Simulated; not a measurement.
# Os(0001) / 5.5 Å vacuum / Pt(111) under bias

How does Os(0001) / 5.5 Å vacuum / Pt(111) conduct as the bias rises, and where does the voltage fall?

Calculated with an electronic-structure code; plane-wave DFT, PBEsol, PAW files; density and current solved under bias between two reservoirs (Landauer), atoms on ideal sites; PAW set soft_1.

### 1. Set-up

The cell holds 23 atoms: 12 Os and 11 Pt. Cell: a = 2.734 Å, b = 2.734 Å, c = 66.552 Å, α = 90.0°, β = 90.0°, γ = 120.0°. It derives from Os and Pt. Regions: left lead, 12 atoms (12 Os); right lead, 11 atoms (11 Pt). Vacuum lies along c.

### 2. Current against voltage

The density is solved on a 8×8 mesh with one point along the slab's normal, since vacuum closes the cell; the transmission takes a finer 18×18 mesh, because tunnelling weighs small parts of the zone. The current is taken at 300 K, and the energy step of 0.036 eV resolves that Fermi function; the density is filled with the wider smearing of 0.1 eV, which the coarser mesh needs. The outer part of each lead acts as a reservoir. Both signs of the bias are run because the two electrodes differ.

File input.yaml:

```yaml
crystal:
  lattice:
    - [2.7341, 0.0, 0.0]
    - [-1.36705, 2.3678000565, 0.0]
    - [0.0, 0.0, 66.5519661067]
  atoms:
    - { symbol: Os, position: [0.3333333333, 0.6666666667, 0.1051809647] }
    - { symbol: Os, position: [0.6666666667, 0.3333333333, 0.1376345514] }
    - { symbol: Os, position: [0.3333333333, 0.6666666667, 0.1700881381] }
    - { symbol: Os, position: [0.6666666667, 0.3333333333, 0.2025417247] }
    - { symbol: Os, position: [0.3333333333, 0.6666666667, 0.2349953114] }
    - { symbol: Os, position: [0.6666666667, 0.3333333333, 0.2674488981] }
    - { symbol: Os, position: [0.3333333333, 0.6666666667, 0.2999024847] }
    - { symbol: Os, position: [0.6666666667, 0.3333333333, 0.3323560714] }
    - { symbol: Os, position: [0.3333333333, 0.6666666667, 0.3648096581] }
    - { symbol: Os, position: [0.6666666667, 0.3333333333, 0.3972632447] }
    - { symbol: Os, position: [0.3333333333, 0.6666666667, 0.4297168314] }
    - { symbol: Os, position: [0.6666666667, 0.3333333333, 0.4621704181] }
    - { symbol: Pt, position: [0.3333333333, 0.6666666667, 0.5448126047] }
    - { symbol: Pt, position: [0.6666666667, 0.3333333333, 0.5798132477] }
    - { symbol: Pt, position: [0.0, 0.0, 0.6148138908] }
    - { symbol: Pt, position: [0.3333333333, 0.6666666667, 0.6498145338] }
    - { symbol: Pt, position: [0.6666666667, 0.3333333333, 0.6848151769] }
    - { symbol: Pt, position: [0.0, 0.0, 0.71981582] }
    - { symbol: Pt, position: [0.3333333333, 0.6666666667, 0.754816463] }
    - { symbol: Pt, position: [0.6666666667, 0.3333333333, 0.7898171061] }
    - { symbol: Pt, position: [0.0, 0.0, 0.8248177491] }
    - { symbol: Pt, position: [0.3333333333, 0.6666666667, 0.8598183922] }
    - { symbol: Pt, position: [0.6666666667, 0.3333333333, 0.8948190353] }
kpoints:
  mp_grid: { grid: [8, 8, 1] }
hamiltonian:
  xc: pbesol
  pseudopotentials: { kind: paw, paw: { folder: soft_1 }, xc_functional: pbe }
scf:
  occupations: { method: fermi_dirac, width: 0.1 }
  max_iter: 80
output:
  current_voltage:
    leads: [[5, 7], [16, 17]]
    bias: [0.8, -0.8, 1.6, -1.6]
    kmesh: [18, 18]
    de: 0.036
    electrode_ends: [11, 12]
  write_potential: true
  write_density: true
  volumetric_format: npy
  elf: true
```

Started as:

```sh
> dft run input.yaml --threads 4 --pin off --max-ram 15360MiB --backend cpu --events-out ev --progress --plain --runs-dir out
```

Numbers of over 12 decimals in the logs are rounded to 6 here.

The log of the run:

```text
Engine: dft, aarch64-unknown-linux-gnu
Pseudopotentials: kind: paw
Pseudopotential: Os, paw, valence charge 16, recommended cutoff 420 eV (normal), soft_1/Os.paw
Pseudopotential: Pt, paw, valence charge 18, recommended cutoff 420 eV (normal), soft_1/Pt.paw
Functional definition: PBEsol
  exchange = pbesol_x
  correlation = pbesol_c
Crystal: 23 atoms, lattice volume = 430.844 Å³
Basis set: ecut = 420 eV, 8437 PW (Γ)
Bands: 234, of which v1, the nominal top of the filled ones, is band 195 counted from 1 (194 counted from 0)
Symmetry: 6 space group operations
Space group: P3m1 (ITA 156), of the structure as read, at distance tolerance 7.6e-5 Å
k-points: 10 of 64 (time reversal used)
Non-local potential: Os, projectors of the file, l = 0: 3, l = 1: 2, l = 2: 2, l = 3: 1
Non-local potential: Pt, projectors of the file, l = 0: 3, l = 1: 2, l = 2: 2, l = 3: 1
PAW form: soft (Blöchl's): semilocal exchange-correlation on the pseudo side does not see the compensation charge
PAW frozen core: Os, regenerated for the run's functional, and the local potential with it (the file was generated under x = pbe(κ = 0.804, μ = 0.219515), c = pbe(β = 0.066725))
PAW frozen core: Pt, regenerated for the run's functional, and the local potential with it (the file was generated under x = pbe(κ = 0.804, μ = 0.219515), c = pbe(β = 0.066725))
PAW one-centre angular grid: Os, 590 points (default); XC on 64 Gauss nodes
PAW one-centre angular grid: Pt, 590 points (default); XC on 64 Gauss nodes
Initial wavefunctions: pseudopotential atomic-orbital guess
Functional: x = pbesol(κ = 0.804, μ = 0.123457), c = pbesol(β = 0.046)
SCF iter   1: F=—  HF=-271285.395276 eV  |F-HF|=—  |Δ(HF+E_count)|=         —  Δρ=1.48e-1  dr2=2.16e4  ethr=3.10e-3  ⟨swp⟩=6.9  Hψ=8943  notcnv=0  defer=35
preconditioner: auto → LDOS  [metal: Δε(μ)=0.007 eV  Ē_g=6.641 eV  σ=0.100 eV  W_gap=0.02  n_scr=110 (ndim 8)  ℏωp=25.7 eV  f_vac=0.198  D(μ)=28.06/eV (n_scr^D=354)  β→1.0]
SCF iter   2: F=—  HF=-271270.714775 eV  |F-HF|=—  |Δ(HF+E_count)|=    1.47e1  Δρ=7.76e-2  dr2=1.59e2  ethr=3.10e-3  ⟨swp⟩=3.0  Hψ=5981  notcnv=0  defer=77
SCF iter   3: F=—  HF=-271264.416560 eV  |F-HF|=—  |Δ(HF+E_count)|=    6.30e0  Δρ=2.62e-2  dr2=5.14e1  ethr=3.10e-3  ⟨swp⟩=2.9  Hψ=5710  notcnv=0  defer=87
SCF iter   4: F=—  HF=-271263.312196 eV  |F-HF|=—  |Δ(HF+E_count)|=    1.10e0  Δρ=5.77e-3  dr2=3.17e0  ethr=3.10e-3  ⟨swp⟩=2.1  Hψ=3652  notcnv=0  defer=84
SCF iter   5: F=—  HF=-271263.273461 eV  |F-HF|=—  |Δ(HF+E_count)|=   3.87e-2  Δρ=2.95e-3  dr2=3.07e-1  ethr=8.13e-4  ⟨swp⟩=2.3  Hψ=3788  notcnv=0  defer=80
SCF iter   6: F=—  HF=-271263.256342 eV  |F-HF|=—  |Δ(HF+E_count)|=   1.71e-2  Δρ=1.31e-3  dr2=3.54e-2  ethr=7.87e-5  ⟨swp⟩=2.0  Hψ=3052  notcnv=0  defer=80
SCF iter   7: F=—  HF=-271263.255674 eV  |F-HF|=—  |Δ(HF+E_count)|=   6.68e-4  Δρ=6.02e-4  dr2=9.84e-3  ethr=9.07e-6  ⟨swp⟩=2.0  Hψ=3287  notcnv=0  defer=80
SCF iter   8: F=—  HF=-271263.255371 eV  |F-HF|=—  |Δ(HF+E_count)|=   3.03e-4  Δρ=3.20e-4  dr2=1.64e-3  ethr=2.52e-6  ⟨swp⟩=1.8  Hψ=2791  notcnv=0  defer=80
SCF iter   9: F=—  HF=-271263.255278 eV  |F-HF|=—  |Δ(HF+E_count)|=   9.24e-5  Δρ=1.15e-4  dr2=2.01e-4  ethr=4.20e-7  ⟨swp⟩=1.9  Hψ=2781  notcnv=0  defer=80
SCF iter  10: F=—  HF=-271263.255288 eV  |F-HF|=—  |Δ(HF+E_count)|=   1.02e-5  Δρ=4.29e-5  dr2=4.45e-5  ethr=5.16e-8  ⟨swp⟩=2.0  Hψ=3128  notcnv=0  defer=80
SCF iter  11: F=—  HF=-271263.255751 eV  |F-HF|=—  |Δ(HF+E_count)|=   4.63e-4  Δρ=1.96e-5  dr2=1.07e-5  ethr=1.14e-8  ⟨swp⟩=1.8  Hψ=3047  notcnv=0  defer=80
SCF iter  12: F=—  HF=-271263.255751 eV  |F-HF|=—  |Δ(HF+E_count)|=   2.45e-7  Δρ=6.51e-6  dr2=1.81e-6  ethr=2.76e-9  ⟨swp⟩=2.0  Hψ=3165  notcnv=0  defer=80
SCF iter  13: F=—  HF=-271263.255751 eV  |F-HF|=—  |Δ(HF+E_count)|=   1.25e-8  Δρ=2.51e-6  dr2=1.48e-7  ethr=4.63e-10  ⟨swp⟩=1.9  Hψ=2988  notcnv=0  defer=80
SCF iter  14: F=-271263.255751 eV  HF=-271263.255751 eV  |F-HF|=2.99e-8  |Δ(HF+E_count)|=   3.61e-9  Δρ=1.35e-6  dr2=3.30e-8  ethr=2.56e-11  ⟨swp⟩=11.1  Hψ=6214  notcnv=0
SCF 1 converged in 14 iterations: F = -271263.255751 eV  dr2 = 3.30e-8
  greatest PAW one-centre occupation: 1.000 electrons in one spin orbital (limit 2), on the Pt atom at site 14 (counted from 0), in its partial waves of l = 0
bias +0 V, iteration  1: dr2 2.30e-1 eV, mean Fermi level 17.7059 eV
bias +0 V, iteration  2: dr2 3.11e-2 eV, mean Fermi level 17.7061 eV
bias +0 V, iteration  3: dr2 1.78e-3 eV, mean Fermi level 17.7088 eV
bias +0 V, iteration  4: dr2 1.71e-4 eV, mean Fermi level 17.7083 eV
bias +0 V, iteration  5: dr2 1.06e-4 eV, mean Fermi level 17.7083 eV
bias +0 V, iteration  6: dr2 2.70e-5 eV, mean Fermi level 17.7083 eV
bias +0 V, iteration  7: dr2 1.03e-6 eV, mean Fermi level 17.7083 eV
bias +0 V, iteration  8: dr2 3.03e-7 eV, mean Fermi level 17.7083 eV
bias +0 V, iteration  9: dr2 5.73e-8 eV, mean Fermi level 17.7083 eV
bias +0.8 V, iteration  1: dr2 1.61e3 eV, mean Fermi level 17.9100 eV
bias +0.8 V, iteration  2: dr2 2.96e2 eV, mean Fermi level 17.7934 eV
bias +0.8 V, iteration  3: dr2 6.82e0 eV, mean Fermi level 17.7087 eV
bias +0.8 V, iteration  4: dr2 2.14e-1 eV, mean Fermi level 17.7000 eV
bias +0.8 V, iteration  5: dr2 6.57e-3 eV, mean Fermi level 17.7031 eV
bias +0.8 V, iteration  6: dr2 2.75e-3 eV, mean Fermi level 17.7037 eV
bias +0.8 V, iteration  7: dr2 1.08e-3 eV, mean Fermi level 17.7040 eV
bias +0.8 V, iteration  8: dr2 3.84e-5 eV, mean Fermi level 17.7040 eV
bias +0.8 V, iteration  9: dr2 2.92e-6 eV, mean Fermi level 17.7040 eV
bias +0.8 V, iteration 10: dr2 2.51e-7 eV, mean Fermi level 17.7040 eV
bias +0.8 V, iteration 11: dr2 3.64e-8 eV, mean Fermi level 17.7040 eV
bias -0.8 V, iteration  1: dr2 2.63e-2 eV, mean Fermi level 17.7129 eV
bias -0.8 V, iteration  2: dr2 1.77e-3 eV, mean Fermi level 17.7138 eV
bias -0.8 V, iteration  3: dr2 1.18e-4 eV, mean Fermi level 17.7138 eV
bias -0.8 V, iteration  4: dr2 7.57e-6 eV, mean Fermi level 17.7138 eV
[...]
bias -1.6 V, iteration  4: dr2 1.94e-3 eV, mean Fermi level 17.7172 eV
bias -1.6 V, iteration  5: dr2 6.15e-4 eV, mean Fermi level 17.7172 eV
bias -1.6 V, iteration  6: dr2 5.83e-4 eV, mean Fermi level 17.7174 eV
bias -1.6 V, iteration  7: dr2 4.13e-5 eV, mean Fermi level 17.7173 eV
bias -1.6 V, iteration  8: dr2 1.23e-5 eV, mean Fermi level 17.7173 eV
bias -1.6 V, iteration  9: dr2 1.21e-6 eV, mean Fermi level 17.7172 eV
bias -1.6 V, iteration 10: dr2 1.27e-7 eV, mean Fermi level 17.7172 eV
bias -1.6 V, iteration 11: dr2 5.98e-8 eV, mean Fermi level 17.7172 eV
transmission: 156 of 1554 steps passed
transmission: 311 of 1554 steps passed
[...]
transmission: 1554 of 1554 steps passed
WARN: The output density's exchange-correlation potential varies sharply where the density is thin. Do not read a vacuum level from v_tot or v_xc, or from such a field of the output density. On a cell that repeats whose density bears no net charge and no dipole along the vacuum's axis use v_es (v_loc + v_h of the components); under efield.dipole_correction with no amplitude use v_es + v_field, which holds any externa [...]
SCF converged after 14 iterations
Free energy (F): -271263.255751 eV
Harris-Foulkes:  -271263.255751 eV  (|F-HF|=2.99e-8)
Internal energy: -271262.346490 eV  (E = F + TS)
E sigma→0 (E₀):  -271262.801121 eV
Entropy (-TS):   -0.909261 eV (-39.533 meV/atom)
Fermi energy:    17.701559 eV
--- Per-component energies (eV) ---
  E_band       = -4870.190783
  E_kinetic    = 12458.179332
  E_local      = -623382.189669  (includes V_loc(G=0)·N_el)
  E_nonlocal   = 4669.472791
  E_hartree    = 306925.899377
  E_xc         = -5326.477927
  E_vxc        = -5924.003076  (∫ρ·V_xc dr)
  E_paw        = -209781.748469  (= ΣΔE_a)
  E_vpaw       = -6543.438100  (= ΣTr[D̂ρ^β])
  E_aug_tail   = 0.018140  (compensation charges beyond the density's cutoff)
  E_ewald      = 243168.366618
  E_core_change = 6.133316  (= ΣΔE_core)
  E_smearing   = -0.909261  (= −TS)
  E_closure    = -0.000000  (closes the sum)
  Σ components = -271263.255751   (vs F -271263.255751, Δ=0.00e0)
--- Band table (eV; the first three rows and the last of 10) ---
  k-point 0: bands = [... 191 lower, 16.4181, 16.4181, 16.6404, 16.6404, 16.6411, 16.6411, 16.9123, 16.9123, ... 35 higher]
  k-point 1: bands = [... 191 lower, 16.2510, 16.3263, 16.3504, 16.4110, 16.4381, 16.5035, 16.6531, 16.6626, ... 35 higher]
  k-point 2: bands = [... 191 lower, 16.7415, 16.8283, 16.9110, 16.9339, 16.9829, 17.0581, 17.2021, 17.2651, ... 35 higher]
  k-point 9: bands = [... 191 lower, 17.7603, 18.4525, 18.6739, 18.6950, 19.0650, 19.1143, 19.1647, 19.2131, ... 35 higher]
--- Current–voltage curve ---
  leads      : [5, 7] from 7.00 to 30.76 and [16, 17] from 36.26 to 59.55 Å, reservoirs outside 22.12 and 44.73
  electrodes : end at 30.76 and 36.26 Å
  density    : 258 bands, filled at a thermal energy of 1.000e-1 eV; current at 300 K
  bias (V)   current (A)   every other point   every other energy   edges, levels   drop (V)   electrons moved   misfit (meV)   iterations
        +0      0.0000e0            0.0000e0             0.0000e0        0.0000e0     +0.000            0.00e0           58.9   9
      +0.8     1.4166e-6           1.1267e-6            1.4146e-6      4.6038e-10     +0.789           9.96e-3           59.0   11
      -0.8    -9.1765e-7          -7.2046e-7           -9.1832e-7      2.9008e-10     -0.793          -1.06e-2           60.2   8
      +1.6     2.4421e-6           2.0721e-6            2.4307e-6       5.4950e-9     +1.575           2.05e-2           60.0   17
      -1.6    -1.9461e-6          -2.0027e-6           -1.9296e-6       6.1347e-7     -1.582          -2.20e-2           59.4   11
  At 0 V the conductance is 1.0158e-6 S, 1.5691e13 S/m².
```

It took 17 min on 4 threads of Arm Neoverse V1, shared host; peak memory 3.1 GiB; 55 min of CPU time.

Numbers from this step:

```
free energy                               : -271263.2558 eV
energy at zero smearing                   : -271262.8011 eV
Fermi energy                              : 17.70 eV
conductance at 0 V                        : 1.57e13 S/m²
conductance at 0 V per cell               : 0.01311 G₀
current at 0.8 V                          : 1.42e-6 A
voltage drop at 0.8 V                     : 0.7890 V
current at -0.8 V                         : -9.18e-7 A
voltage drop at -0.8 V                    : -0.7930 V
current at 1.6 V                          : 2.44e-6 A
voltage drop at 1.6 V                     : 1.575 V
current at -1.6 V                         : -1.95e-6 A
voltage drop at -1.6 V                    : -1.582 V
cell area                                 : 6.474 Å²
I/V at the lowest positive bias, per cell : 0.02285 G₀
```

Cell area 6.474 Å². Current through one cell, I against bias:

```tsv
bias (V)	current through one cell, I (μA)
-1.60	-1.95
-0.80	-0.918
0.00	0
0.80	1.42
1.60	2.44
```

Curves for up to five of the biases; the window between the two Fermi levels is ±V/2. Transmission per spin, zone mean against energy, zero at the mean Fermi level; read off at these points:

```tsv
energy (eV)	0 V	0.8 V	-0.8 V	1.6 V	-1.6 V
-1.00	-	-	-	0.00701	0.0248
-0.90	-	-	-	0.00535	0.0182
-0.80	-	-	-	0.00303	0.0194
-0.70	-	-	-	0.00485	0.0217
-0.60	-	0.0206	0.0221	0.0118	0.0226
-0.54	-	0.0314	0.0219	0.0188	0.0183
-0.50	-	0.0245	0.0184	0.0187	0.0165
-0.43	-	0.0169	0.0206	0.0299	0.0143
-0.40	-	0.0209	0.0226	0.0217	0.0125
-0.36	-	0.0320	0.0260	0.0154	0.0117
-0.32	-	0.0410	0.0243	0.0127	0.0113
-0.30	-	0.0359	0.0217	0.0154	0.0113
-0.20	0.0326	0.0237	0.0142	0.0246	0.0161
-0.18	0.0340	0.0225	0.0135	0.0288	0.0206
-0.10	0.0176	0.0233	0.0136	0.0243	0.0155
0.00	0.0126	0.0222	0.0106	0.0304	0.0201
0.04	0.0128	0.0263	0.0104	0.0442	0.0157
0.10	0.0119	0.0298	0.0105	0.0327	0.0116
0.20	0.0107	0.0190	0.0130	0.0253	0.0102
0.25	0.0103	0.0157	0.0213	0.0258	0.0124
0.30	-	0.0133	0.0106	0.0221	0.0132
0.40	-	0.0113	0.00973	0.0180	0.0180
0.50	-	0.0112	0.00973	0.0155	0.0138
0.60	-	0.0111	0.00920	0.0178	0.0133
0.70	-	-	-	0.0144	0.0122
0.80	-	-	-	0.0139	0.00951
0.90	-	-	-	0.0135	0.0122
1.00	-	-	-	0.0127	0.0128
```

Open channels of the leads at 0 V, zone mean against energy, zero at the Fermi level:

```tsv
energy (eV)	channels left	channels right
-0.288	1.23	1.78
-0.252	1.23	1.90
-0.216	1.23	1.78
-0.180	1.23	1.78
-0.144	1.23	1.82
-0.108	1.21	1.75
-0.072	1.28	1.68
-0.036	1.28	1.63
0.000	1.19	1.67
0.036	1.23	1.43
0.072	1.23	1.37
0.108	1.26	1.28
0.144	1.21	1.20
0.180	1.21	1.19
0.216	1.21	1.07
0.252	1.21	1.06
0.288	1.21	1.06
```

The Hartree potential energy less that at 0 V, planar mean by z:

```tsv
z (Å)	0.8 V (eV)	-0.8 V (eV)	1.6 V (eV)	-1.6 V (eV)
0.0	0	-0.0013	0.00431	-0.00724
2.5	0.190	-0.189	0.382	-0.384
5.0	0.367	-0.364	0.737	-0.736
7.5	0.396	-0.395	0.794	-0.791
10.0	0.397	-0.396	0.795	-0.794
12.5	0.395	-0.394	0.792	-0.790
15.0	0.394	-0.393	0.789	-0.788
17.5	0.392	-0.391	0.785	-0.783
20.0	0.389	-0.387	0.779	-0.775
22.5	0.388	-0.390	0.776	-0.780
25.0	0.385	-0.391	0.768	-0.782
27.5	0.385	-0.393	0.770	-0.785
30.0	0.384	-0.390	0.766	-0.779
32.5	0.288	-0.302	0.568	-0.586
35.0	-0.325	0.343	-0.680	0.724
37.5	-0.389	0.394	-0.785	0.794
40.0	-0.399	0.402	-0.799	0.804
42.5	-0.400	0.403	-0.799	0.802
45.0	-0.402	0.403	-0.801	0.801
47.5	-0.403	0.404	-0.803	0.804
50.0	-0.403	0.405	-0.805	0.808
52.5	-0.404	0.405	-0.807	0.809
55.0	-0.404	0.406	-0.807	0.809
57.5	-0.404	0.406	-0.807	0.809
60.0	-0.405	0.406	-0.808	0.810
62.5	-0.306	0.304	-0.603	0.603
65.0	-0.118	0.116	-0.230	0.227
```

Valence density in the ca plane at fractional y = 0.333, with atoms of Os and Pt within 0.2 Å of it. It is the smooth field of the valence electrons, not physical close to the nuclei.

Values in units of 1e0 e/Å³, 5 rows by 16 columns, each cell a mean:
```
2.1 3.5 0.5 0.5 0.9 4.3 0.6 0.0 0.0 0.1 0.4 0.4 1.6 4.8 0.5 0.5
3.7 6.1 0.5 0.4 1.5 7.5 1.2 0.0 0.0 0.0 0.2 0.3 3.0 8.9 0.7 0.3
2.0 3.3 0.5 0.5 0.9 4.1 0.6 0.0 0.0 0.1 0.4 0.4 1.5 4.6 0.5 0.5
0.5 0.6 0.6 1.3 0.4 0.7 0.2 0.0 0.0 0.1 1.0 1.0 0.4 0.7 0.3 1.4
0.5 0.6 0.6 1.2 0.4 0.6 0.2 0.0 0.0 0.1 1.0 1.0 0.4 0.6 0.3 1.5
```
Columns run along c (16.0 Å, from fractional 0.38 to 0.62 of the cell), rows up along a (2.7 Å). Atoms in or near the plane, at fractional coordinates: Os at (0.40, 0.67), Os at (0.46, 0.67), Pt at (0.58, 0.67).

Electrostatic potential energy in the ca plane at fractional y = 0.333, with atoms of Os and Pt within 0.2 Å of it. With pseudopotentials it is smooth inside the atoms' cores, unlike the true potential.

Values in eV, 5 rows by 16 columns, each cell a mean:
```
-13 -30  13  12   4 -38   7  22  23  23  16  16  -2 -34  13  13
-28 -48  13  17  -5 -56  -3  22  23  23  20  19 -15 -52   8  18
-12 -28  13  11   5 -36   8  22  23  23  16  15  -1 -33  13  13
 13  10  10  -7  15   8  19  23  23  22   2   3  16  10  17  -5
 13  10  10  -6  15   9  19  23  23  22   3   4  17  10  17  -6
```
Columns run along c (16.0 Å, from fractional 0.38 to 0.62 of the cell; values clipped at the 3rd and 97th percentile), rows up along a (2.7 Å). Atoms in or near the plane, at fractional coordinates: Os at (0.40, 0.67), Os at (0.46, 0.67), Pt at (0.58, 0.67).

ELF in the ca plane at fractional y = 0.333, with atoms of Os and Pt within 0.2 Å of it. It is the smooth field of the valence electrons, not physical close to the nuclei.

Ten even steps from '0' (0.01) to '9' (0.61), each cell a mean:
```
56887555444656887432100001234444335888644444
48999555545558999521100001234444336999743444
48879645545558879621100001234444337999743444
48999555445558999521100001234443346999743444
55776555554555776432100001244544434777544445
55554544664454555543200001345665433454434566
55555544675355566654200001345676433444334676
54554554564454555443100001345665433455434566
```
Columns run along c (16.0 Å, from fractional 0.38 to 0.62 of the cell), rows up along a (2.7 Å). Atoms in or near the plane, at fractional coordinates: Os at (0.40, 0.67), Os at (0.46, 0.67), Pt at (0.58, 0.67).

The biased cycles converged, and the potential of a lead differs from one period to the next by at most 60 meV, more than the few hundredths of an eV wanted.

By hand: at 1.6 V the transmission averages 0.0193 per spin between −V/2 and V/2, so I ≈ G0 T V = 7.748×10⁻⁵ S × 0.0193 × 1.6 V = 2.4e-6 A, against 2.4e-6 A from the program's sum.

### 3. Slope of the curve

This step: plane-wave DFT, PBEsol, PAW files; density and current solved under bias between two reservoirs (Landauer), differences of the sweep; PAW set soft_1.

The dI/dV by differences by bias:

```tsv
bias (V)	dI/dV by differences (G0 a cell)
-1.200	0.0166
-0.400	0.0148
0.400	0.0229
1.200	0.0165
```

Rectification, by row:

```tsv
|V| (V)	I(+V) / |I(-V)|
0.8	1.544
1.6	1.255
```

### 4. Outcome

```yaml
conductance_at_0_v: 1.6e13 S/m²
current_density_at_minus_1p6_v: -3.01e13 A/m²
current_density_at_minus_0p8_v: -1.42e13 A/m²
current_density_at_0p8_v: 2.19e13 A/m²
current_density_at_1p6_v: 3.77e13 A/m²
voltage_drop_at_1p6_v: 1.57 V
```

The junction passes 3.8e13 A/m² at 1.6 V and has a conductance of 1.6e13 S/m² at 0 V. With 0.013 G0 per surface cell the junction is in the tunnelling regime. 98.4 % of the bias falls between the cuts in the two leads at 1.6 V, the rest at the reservoirs. From 0.8 to 1.6 V in size, I/V changes by a factor of 0.86 on the positive branch (near linear) and 1.1 on the negative one (near linear). The conductance at 0 V is 0.57 times I/V at 0.8 V: the window of that bias is wider than the energies solved at 0 V, so the cause isn't traced. At ±1.6 V the two directions differ by 25 % (3.5 % on the half mesh), too little to show a rectification. The leads' potential fails to repeat by up to 60 meV, more than the few hundredths of an eV wanted. The program's estimate of what unresolved edges and levels may hide is 0.32 times the current at worst; it passes a fifth at -1.6 V, so those currents, and ratios taken from them, are uncertain by as much. On every other k-point the current differs by up to 21 % (at -0.8 V), so the mesh isn't converged. Spin-orbit coupling is left out, which matters for Os and Pt. Pt(111) is compressed by 1.4 % in plane to fit Os(0001), at its own atomic volume.

[Logs are printed without paths, hosts, clocks, repeated set-up lines and the standing remarks that a program may print on its own settings, such as how far it seeks lower states.]

[Hosts, paths, dates, database ids (printed as entryN), source tags and the programs' standing remarks are cut or masked in the printed files.]
